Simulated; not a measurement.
# (ZnSe)2(MgS)1 [001] superlattice, started as zinc blende: phonons and vibrational spectra

Task: relax (ZnSe)2(MgS)1 [001] superlattice, started as zinc blende, then find its harmonic phonons.

Main program and level: unnamed code; DFT PBEsol, scalar-relativistic, plane waves, PAW.

The structure was built from a prototype and need not be the compound's stable phase.

**1. The starting structure**

Symmetry: Imm2, No. 44, orthorhombic system. The conventional cell has a = 3.998 Å, b = 3.998 Å, c = 16.960 Å, α = 90.00°, β = 90.00°, γ = 90.00°. Mg has 2 S at 2.45 Å and 2 Se at 2.45 Å nearest. S has 2 Mg at 2.45 Å and 2 Zn at 2.45 Å nearest. Nearest to Se lie 4 Zn at 2.45 Å. Nearest to Se lie 2 Mg at 2.45 Å and 2 Zn at 2.45 Å. Nearest to Zn lie 2 Se at 2.45 Å and 2 S at 2.45 Å. Zn has 4 Se at 2.45 Å nearest. Farther neighbours and most contacts between anions are not listed.

**2. Rough relaxation**

The start is far from rest, so a relaxation with loose tolerances brings it close first.

File input.yaml:

```yaml
crystal:
  lattice:
    - [2.82667, 2.82667, 0.0]
    - [-2.82667, 2.82667, 0.0]
    - [2.82667, 0.0, 8.48]
  atoms:
    - { symbol: Mg, position: [0.666667, 0.333333, 0.666667] }
    - { symbol: S, position: [0.083333, 0.416667, 0.833333] }
    - { symbol: Se, position: [0.416667, 0.083333, 0.166667] }
    - { symbol: Se, position: [0.75, 0.75, 0.5] }
    - { symbol: Zn, position: [0.0, 0.0, 0.0] }
    - { symbol: Zn, position: [0.333333, 0.666667, 0.333333] }
kpoints:
  mp_grid: { grid: [6, 6, 6] }
hamiltonian:
  xc: pbesol
scf:
  occupations: { method: gaussian, width: 0.1 }
output:
  forces: true
  stress: true
  eigenvalues: true
relax:
  adjacent_minimum: "off"
  f_tol: 0.05
  max_steps: 80
  cell: { stress_tol: 0.5 }
```

The run is started by

```console
$ dft run input.yaml --threads 8 --pin off --max-ram 14336MiB --backend cpu --events-out ev --progress --plain --runs-dir out
```

Numbers of over 12 decimals in the logs are rounded to 6 here.

Log:

```text
[...]
- [-2.810108, 2.810108, 1.6278154774479648e-18]
    - [2.818844, 0.00873576, 8.467237]
  atoms:
    - { symbol: Mg, position: [0.660154, 0.339846, 0.679693] }
    - { symbol: S, position: [0.077070, 0.422930, 0.845860] }
    - { symbol: Se, position: [0.420062, 0.079938, 0.159876] }
    - { symbol: Se, position: [0.754000, 0.746000, 0.491999] }
    - { symbol: Zn, position: [0.00217874, -0.00217874, -0.00435749] }
    - { symbol: Zn, position: [0.336535, 0.663465, 0.326930] }
[key lines of the parts left out:]
SCF converged after 5 iterations
Free energy (F): -20212.528719 eV
Fermi energy:    6.622835 eV
P = ⅓ Tr σ = 0.0116 GPa (0.116 kbar)
```

Wall time 9.6 s (8 threads of Intel Xeon Platinum 8488C (Sapphire Rapids), shared host); peak memory 0.78 GiB; 70 s of CPU time.

Step by step:

| step | energy less that of the first step (eV) | largest force component (eV/Å) | pressure (GPa) | volume (Å³) |
| --- | --- | --- | --- | --- |
| 1 | 0.0000 | 0.8727 | -0.21 | 135.51 |
| 2 | -0.1213 | 0.1963 | -0.25 | 135.16 |
| 3 | -0.1274 | 0.0352 | 0.01 | 134.56 |
| 4* | -0.1272 | 0.0352 | 0.01 | 134.56 |

Relaxation steps marked * repeat the geometry before them on a plane-wave basis chosen anew for their cell, so energy and pressure can jump there.

Forces are held to the 4 operations that the run works with; a distortion that breaks them can't arise in this run.

| conventional cell, symmetrised | before | after | change |
| --- | --- | --- | --- |
| a (Å) | 3.998 | 3.974 | -0.6 % |
| b (Å) | 3.998 | 3.999 | +0.0 % |
| c (Å) | 16.960 | 16.934 | -0.2 % |
| volume (Å³/atom) | 22.59 | 22.43 | -0.7 % |

The atoms that moved most (Å, as changes of fractional coordinates times the final cell):

| atom | dx | dy | dz | length |
| --- | --- | --- | --- | --- |
| Mg1 | 0.000 | 0.000 | 0.110 | 0.110 |
| S2 | 0.000 | 0.000 | 0.106 | 0.106 |
| Se4 | 0.000 | 0.000 | -0.068 | 0.068 |
| Se3 | 0.000 | 0.000 | -0.058 | 0.058 |
| Zn6 | 0.000 | 0.000 | -0.054 | 0.054 |
| Zn5 | 0.000 | 0.000 | -0.037 | 0.037 |

Final coordinates:

```cif
data_structure
_symmetry_space_group_name_H-M 'P 1'
_symmetry_Int_Tables_number 1
_cell_length_a 3.9988
_cell_length_b 3.9741
_cell_length_c 8.9241
_cell_angle_alpha 102.865
_cell_angle_beta 77.053
_cell_angle_gamma 90.000
_cell_volume 134.56
loop_
_atom_site_label
_atom_site_type_symbol
_atom_site_fract_x
_atom_site_fract_y
_atom_site_fract_z
_atom_site_occupancy
Mg1 Mg 0.66015 0.33985 0.67969 1
S2 S 0.07707 0.42293 0.84586 1
Se3 Se 0.42006 0.07994 0.15988 1
Se4 Se 0.75400 0.74600 0.49200 1
Zn5 Zn 0.00218 0.99782 0.99564 1
Zn6 Zn 0.33654 0.66346 0.32693 1
```

This step gave:

| Item | Value |
| --- | --- |
| pressure | 0.01159 GPa |
| gap on the k-mesh | 1.690 eV |
| volume per atom | 22.43 Å³ |
| direct gap on mesh | 1.690 eV |

In this step the volume went from 22.59 to 22.43 Å³/atom.

**3. Relaxation**

The cell and atoms are relaxed, since residual forces and stress would shift the frequencies.

File input.yaml:

```yaml
crystal:
  lattice:
    - [2.8275799997, 2.8275799997, 0.0]
    - [-2.81010848, 2.81010848, 0.0]
    - [2.8188442398, 0.0087357599, 8.4672374184]
  atoms:
    - { symbol: Mg, position: [0.6601535185, 0.3398464815, 0.6796929631] }
    - { symbol: S, position: [0.0770701223, 0.4229298777, 0.8458597553] }
    - { symbol: Se, position: [0.4200620566, 0.0799379434, 0.1598758868] }
    - { symbol: Se, position: [0.7540004975, 0.7459995025, 0.491999005] }
    - { symbol: Zn, position: [0.0021787433, -0.0021787433, -0.0043574866] }
    - { symbol: Zn, position: [0.3365350618, 0.6634649382, 0.3269298764] }
kpoints:
  mp_grid: { grid: [6, 6, 6] }
hamiltonian:
  xc: pbesol
scf:
  occupations: { method: gaussian, width: 0.02 }
output:
  forces: true
  stress: true
  eigenvalues: true
  write_density: true
  write_potential: true
  elf: true
  volumetric_format: npy
relax:
  adjacent_minimum: "off"
  f_tol: 0.005
  max_steps: 80
  cell: { stress_tol: 0.05 }
```

Log:

```text
[...]
Crystal: 6 atoms, lattice volume = 134.558 Å³
Basis set: ecut = 420 eV, 2625 PW (Γ), exchange–correlation on 54×54×120 points (8 copies of the dense FFT grid, shifted against one another)
Bands: 44, of which v1, the nominal top of the filled ones, is band 36 counted from 1 (35 counted from 0)
Symmetry: 4 space group operations
[...]
k-points: 46 of 216 (time reversal used)
[...]
SCF iter   1: F=—  HF=-20212.536913 eV  |F-HF|=—  |Δ(HF+E_count)|=         —  Δρ=3.72e-3  dr2=2.51e-2  ethr=1.77e-3  ⟨swp⟩=7.3  Hψ=8485  notcnv=0  defer=2
[...]
SCF iter   8: F=-20212.528719 eV  HF=-20212.528719 eV  |F-HF|=7.09e-8  |Δ(HF+E_count)|=   1.79e-8  Δρ=1.01e-5  dr2=9.48e-8  ethr=1.39e-10  ⟨swp⟩=13.7  Hψ=17190  notcnv=0
SCF 1 converged in 8 iterations: F = -20212.528719 eV  dr2 = 9.48e-8
  Residual-converged pass: ⟨swp⟩=1.0  Hψ=2209  notcnv=0  max |occ|·‖R‖ = 7.1e-9 eV (tolerance 1.0e-8 eV)  dr2=9.48e-8  dr2_onsite=9.09e-8  max |Δocc| = 0.0e0
[...]
relax step   1: F+E_penalty+E_count = -20212.52871899 eV  Δ(F+E_penalty+E_count) = +0.000e0 eV  max|allowed force component| = 3.521e-2 eV/Å  Δτ_max = 0.0000 Å  P = +0.011 GPa  Ω = 134.558 Å³  (8 SCF iters, dr2 threshold 1.00e-7 eV, accepted)
Crystal: 6 atoms, lattice volume = 134.566 Å³
[...]
SCF iter   5: F=-20212.528866 eV  HF=-20212.528866 eV  |F-HF|=1.58e-9  |Δ(HF+E_count)|=   8.33e-8  Δρ=3.43e-6  dr2=3.15e-8  ethr=1.08e-10  ⟨swp⟩=8.8  Hψ=13083  notcnv=0
SCF 2 converged in 5 iterations: F = -20212.528866 eV  dr2 = 3.15e-8
relax step   2: F+E_penalty+E_count = -20212.52886588 eV  Δ(F+E_penalty+E_count) = -1.469e-4 eV  max|allowed force component| = 9.412e-3 eV/Å  Δτ_max = 0.0036 Å  P = +0.007 GPa  Ω = 134.566 Å³  energy of the carried Pulay correction = -1.871e-6 eV  (5 SCF iters, dr2 threshold 7.75e-8 eV, accepted)
Crystal: 6 atoms, lattice volume = 134.586 Å³
[...]
SCF iter   5: F=-20212.528874 eV  HF=-20212.528874 eV  |F-HF|=2.91e-9  |Δ(HF+E_count)|=   7.25e-9  Δρ=1.90e-6  dr2=4.70e-9  ethr=7.69e-12  ⟨swp⟩=6.0  Hψ=12428  notcnv=0
SCF 3 converged in 5 iterations: F = -20212.528874 eV  dr2 = 4.70e-9
relax step   3: F+E_penalty+E_count = -20212.52887381 eV  Δ(F+E_penalty+E_count) = -7.935e-6 eV  max|allowed force component| = 3.756e-3 eV/Å  Δτ_max = 0.0007 Å  P = -0.003 GPa  Ω = 134.586 Å³  energy of the carried Pulay correction = -6.439e-6 eV  (5 SCF iters, dr2 threshold 5.54e-9 eV, accepted)
[...]
SCF iter   6: F=-20212.528877 eV  HF=-20212.528877 eV  |F-HF|=2.55e-11  |Δ(HF+E_count)|=  6.18e-11  Δρ=1.38e-7  dr2=4.01e-11  ethr=1.00e-12  ⟨swp⟩=5.0  Hψ=8820  notcnv=0
SCF 4 converged in 6 iterations: F = -20212.528877 eV  dr2 = 4.01e-11
relax step   4: F+E_penalty+E_count = -20212.52887659 eV  Δ(F+E_penalty+E_count) = -2.779e-6 eV  max|allowed force component| = 3.750e-3 eV/Å  Δτ_max = 0.0000 Å  P = -0.003 GPa  Ω = 134.586 Å³  stress off target by 1.35e-2 GPa  SCF on the basis re-selected at this cell (its energy is not comparable with the rows above)  (6 SCF iters)
basis re-selected at this cell: Δ(F+E_penalty+E_count) = -2.779e-6 eV, ΔP = +0.000 GPa vs the last step (what re-selecting the basis moved, of the pressure what is left beyond the Pulay correction that the steps carried, after the strain that the cell walked since its last selection, with what the two solves' SCF thresholds leave and, on support functions, any second-order correction that the steps lacked; it is no m [...]
SCF converged after 6 iterations
Free energy (F): -20212.528877 eV
[...]
Internal energy: -20212.528877 eV  (E = F + TS)
E sigma→0 (E₀):  -20212.528877 eV
Fermi energy:    6.620385 eV
[...]
--- Forces (eV/Å), atoms counted from 1 ---
  atom   1  Mg     0.00000000    -0.00000000    -0.00097284
  atom   2  S     -0.00000000     0.00000000     0.00375001
  atom   3  Se    -0.00000000     0.00000000     0.00062067
  atom   4  Se    -0.00000000     0.00000000     0.00116357
  atom   5  Zn     0.00000000    -0.00000000    -0.00286671
  atom   6  Zn     0.00000000    -0.00000000    -0.00169349
  max |Σ_I F_I| component: 1.21e-6 eV/Å
--- Stress (GPa, compression-positive) ---
       -0.004740       0.008740      -0.000000
        0.008740      -0.004740       0.000000
       -0.000000       0.000000       0.001353
  P = ⅓ Tr σ = -0.0027 GPa (-0.027 kbar)
--- Band table (eV; the first three rows and the last of 46) ---
  k-point 0: bands = [... 32 lower, 4.4145, 5.6526, 5.7132, 5.7762, 7.4646, 9.2762, 9.4503, 9.7154, ... 4 higher]
  k-point 1: bands = [... 32 lower, 4.5084, 5.3511, 5.6598, 5.7209, 7.8047, 9.0194, 9.6341, 9.7736, ... 4 higher]
  k-point 2: bands = [... 32 lower, 4.6894, 4.7871, 5.5353, 5.5910, 8.4565, 8.8270, 9.5082, 9.9394, ... 4 higher]
  k-point 45: bands = [... 32 lower, 3.5017, 3.5345, 3.7323, 3.7636, 8.8146, 9.4936, 9.6695, 10.4945, ... 4 higher]
--- Relaxed structure (3 steps of the walk, 3 accepted, 1 SCFs on fresh bases) ---
[...]
cell:  # Å, volume = 134.5856 Å³
    - [2.826133, 2.826133, 0]
    - [-2.809011, 2.809011, -1.658741762091208e-11]
    - [2.817572, 0.00856118, 8.476621]
  atoms:
    - { symbol: Mg, position: [0.660351, 0.339649, 0.679299] }
    - { symbol: S, position: [0.077148, 0.422852, 0.845704] }
    - { symbol: Se, position: [0.419808, 0.080192, 0.160385] }
    - { symbol: Se, position: [0.754031, 0.745969, 0.491937] }
    - { symbol: Zn, position: [0.00227301, -0.00227301, -0.00454602] }
    - { symbol: Zn, position: [0.336389, 0.663611, 0.327221] }
```

It took 10 s on 8 threads; peak memory 0.8 GiB.

Relaxation path:

| step | energy less that of the first step (eV) | largest force component (eV/Å) | pressure (GPa) | volume (Å³) |
| --- | --- | --- | --- | --- |
| 1 | 0.0000 | 0.0352 | 0.01 | 134.56 |
| 2 | -0.0001 | 0.0094 | 0.01 | 134.57 |
| 3 | -0.0002 | 0.0038 | 0.00 | 134.59 |
| 4* | -0.0002 | 0.0037 | 0.00 | 134.59 |

Relaxation steps marked * repeat the geometry before them on a plane-wave basis chosen anew for their cell, so energy and pressure can jump there.

The run keeps the 4 symmetry operations that it works with, so distortions that break them were not tested.

| conventional cell, symmetrised | before | after | change |
| --- | --- | --- | --- |
| a (Å) | 3.974 | 3.973 | -0.0 % |
| b (Å) | 3.999 | 3.997 | -0.1 % |
| c (Å) | 16.934 | 16.953 | +0.1 % |
| volume (Å³/atom) | 22.43 | 22.43 | +0.0 % |

The relaxed structure:

```xyz
6
Lattice="2.8261 2.8261 0.0000 -2.8090 2.8090 0.0000 2.8176 0.0086 8.4766" Properties=species:S:1:pos:R:3 pbc="T T T"
Mg    2.8261    2.8261    5.7582
S     1.4131    1.4131    7.1687
Se    1.4131    1.4131    1.3595
Se    1.4216    4.2306    4.1700
Zn    0.0000    0.0000   -0.0385
Zn    0.0086    2.8176    2.7737
```

Numbers from this step:

* pressure: -0.002709 GPa
* gap on the k-mesh: 1.688 eV
* direct gap on mesh: 1.688 eV

ELF in the ac plane of the conventional cell at fractional y = 0.000, with atoms of Mg and S and Se and Zn within 0.2 Å of it. It is the smooth field of the valence electrons, not physical close to the nuclei.

Ten even steps from '_' (0.02) to '@' (0.88), each cell a mean:
```
%%%%%%**==..______::++##%%%%
::++%%@@%%++..__::**@@@@##--
**%%@@@@**::......==%%@@@@##
%%%%##--..--------::..++##%%
......____..::--::..____....
____________________________
____________________________
::::..________________....::
%%##**++--..______..==**####
==**%%%%**--....::++##%%##++
==**%%%%**--....::==##%%%%++
####**==::________..::++####
::::::......______......::::
________..............______
____________________________
====::..______________..--==
%%%%##**--..______::==**%%%%
==**##%%**--....::++##%%##++
==**%%%%++--....::==##%%##++
####**==::________..::++####
::::........______......::::
______................______
____________________________
----::________________..::--
```
Columns run along a (4.0 Å), rows up along c (17.0 Å), edges of the conventional cell, whose origin can differ from the input's. Atoms in or near the plane, at fractional coordinates: Mg at (0.50, 0.84), S at (0.00, 0.92), Se at (0.00, 0.58), Se at (0.00, 0.25), Zn at (0.50, 0.50), Zn at (0.50, 0.16).

Valence density in the ac plane of the conventional cell at fractional y = 0.000, with atoms of Mg and S and Se and Zn within 0.2 Å of it. It is the smooth field of the valence electrons, not physical close to the nuclei.

Ten steps, logarithmic in the rise over the least value, from '_' (0 e/Å³) to '@' (20 e/Å³), each cell a mean:
```
----::..____________....::--
::------..________..::------
------::....::--::..::------
........::**@@@@%%==........
__________--**##++::________
____________________________
____________________________
____________________________
--::::..______________..::::
@@%%++::..________..::--**@@
@@##++--::::::::::::::--**%%
::::::::--++%%@@##==::::::::
______..::++%%@@##==....____
__________..........________
____________________________
____________________________
--::::..______________..::::
@@%%++::..________..::--**@@
@@##++--::::::::::::::--**%%
::::::::--++%%@@##==::::::::
______..::++%%@@##==....____
__________..........________
____________________________
____________________________
```
Columns run along a (4.0 Å), rows up along c (17.0 Å), edges of the conventional cell, whose origin can differ from the input's. Atoms in or near the plane, at fractional coordinates: Mg at (0.50, 0.84), S at (0.00, 0.92), Se at (0.00, 0.58), Se at (0.00, 0.25), Zn at (0.50, 0.50), Zn at (0.50, 0.16).

Electrostatic potential energy in the ac plane of the conventional cell at fractional y = 0.000, with atoms of Mg and S and Se and Zn within 0.2 Å of it. With pseudopotentials it is smooth inside the atoms' cores, unlike the true potential.

Ten even steps from '_' (-35 eV) to '@' (11 eV), each cell a mean:
```
++**%%@@@@@@@@@@@@@@@@%%##**
::..::##@@@@@@@@@@@@%%++....
::::++##%%##**++**##%%##==::
%%@@%%%%**..______--##%%@@@@
@@@@@@%%##==::::--**%%%%@@@@
@@@@@@@@@@@@%%%%%%@@@@@@@@@@
@@@@@@@@@@@@@@@@@@@@@@@@@@@@
@@@@@@@@@@@@@@@@@@@@@@@@@@@@
####%%@@@@@@@@@@@@@@@@%%%%##
**++==**%%@@@@@@@@@@%%++++**
**++++**%%%%######%%%%++++**
####%%%%++::____..--##%%%%##
@@@@@@%%**--..__..==##@@@@@@
@@@@@@@@@@%%%%##%%%%@@@@@@@@
@@@@@@@@@@@@@@@@@@@@@@@@@@@@
@@@@@@@@@@@@@@@@@@@@@@@@@@@@
####%%@@@@@@@@@@@@@@@@@@%%##
**++==**@@@@@@@@@@@@%%++++**
**++++**%%%%######%%%%++++**
####%%%%++::____..--##%%%%##
@@@@@@%%**::..__..==##@@@@@@
@@@@@@@@@@%%####%%%%@@@@@@@@
@@@@@@@@@@@@@@@@@@@@@@@@@@@@
@@@@@@@@@@@@@@@@@@@@@@@@@@@@
```
Columns run along a (4.0 Å; values clipped at the 3rd and 97th percentile), rows up along c (17.0 Å), edges of the conventional cell, whose origin can differ from the input's. Atoms in or near the plane, at fractional coordinates: Mg at (0.50, 0.84), S at (0.00, 0.92), Se at (0.00, 0.58), Se at (0.00, 0.25), Zn at (0.50, 0.50), Zn at (0.50, 0.16).

In this step the volume went from 22.43 to 22.43 Å³/atom.

**4. Tight relaxation**

Phonons need a cell at rest on their own settings, so the relaxation is repeated with tight tolerances on forces and stress, using the mesh and the filling of the phonon run that follows.

File input.yaml:

```yaml
crystal:
  lattice:
    - [2.8261329557, 2.8261329557, 0.0]
    - [-2.8090105973, 2.8090105973, 0.0]
    - [2.8175717764, 0.0085611792, 8.4766210249]
  atoms:
    - { symbol: Mg, position: [0.6603506927, 0.3396493073, 0.6792986146] }
    - { symbol: S, position: [0.0771479028, 0.4228520972, 0.8457041945] }
    - { symbol: Se, position: [0.4198076062, 0.0801923938, 0.1603847875] }
    - { symbol: Se, position: [0.7540313127, 0.7459686873, 0.4919373747] }
    - { symbol: Zn, position: [0.0022730095, -0.0022730095, -0.004546019] }
    - { symbol: Zn, position: [0.3363894761, 0.6636105239, 0.3272210477] }
kpoints:
  mp_grid: { grid: [8, 8, 8] }
hamiltonian:
  xc: pbesol
scf:
  occupations: { method: fixed }
output:
  forces: true
  stress: true
  eigenvalues: true
relax:
  adjacent_minimum: "off"
  f_tol: 0.001
  max_steps: 60
  cell: { stress_tol: 0.01 }
```

Log:

```text
[...]
Crystal: 6 atoms, lattice volume = 134.586 Å³
Basis set: ecut = 420 eV, 2625 PW (Γ), exchange–correlation on 54×54×120 points (8 copies of the dense FFT grid, shifted against one another)
Bands: 44, of which v1, the nominal top of the filled ones, is band 36 counted from 1 (35 counted from 0)
Symmetry: 4 space group operations
[...]
k-points: 95 of 512 (time reversal used)
[...]
- [-2.807658, 2.807658, -1.656121613403425e-11]
    - [2.816229, 0.00857035, 8.483320]
  atoms:
    - { symbol: Mg, position: [0.660353, 0.339647, 0.679293] }
    - { symbol: S, position: [0.077124, 0.422876, 0.845751] }
    - { symbol: Se, position: [0.419805, 0.080195, 0.160390] }
    - { symbol: Se, position: [0.754032, 0.745968, 0.491936] }
    - { symbol: Zn, position: [0.00228503, -0.00228503, -0.00457005] }
    - { symbol: Zn, position: [0.336400, 0.663600, 0.327200] }
[key lines of the parts left out:]
SCF converged after 7 iterations
Free energy (F): -20212.532653 eV
Fermi energy:    5.778977 eV
P = ⅓ Tr σ = 0.0006 GPa (0.006 kbar)
```

Run time: 21 s. Hardware: 8 threads; peak memory 0.93 GiB; 2.6 min of CPU time.

Little changed from the start: no atom moved by 0.005 Å and no cell edge by 0.1 %.

This step gave:

```
pressure : 5.55e-4 GPa
```

The largest force component left is 0.57 meV/Å and the pressure is 0.001 GPa, within the tolerances set. The cell now holds 22.43 Å³/atom.

(Part 1 of 3 ends here.)

[Logs are printed without paths, hosts, clocks, repeated set-up lines and the standing remarks that a program may print on its own settings, such as how far it seeks lower states.]

[Hosts, paths, dates, database ids (printed as entryN), source tags and the programs' standing remarks are cut or masked in the printed files.]
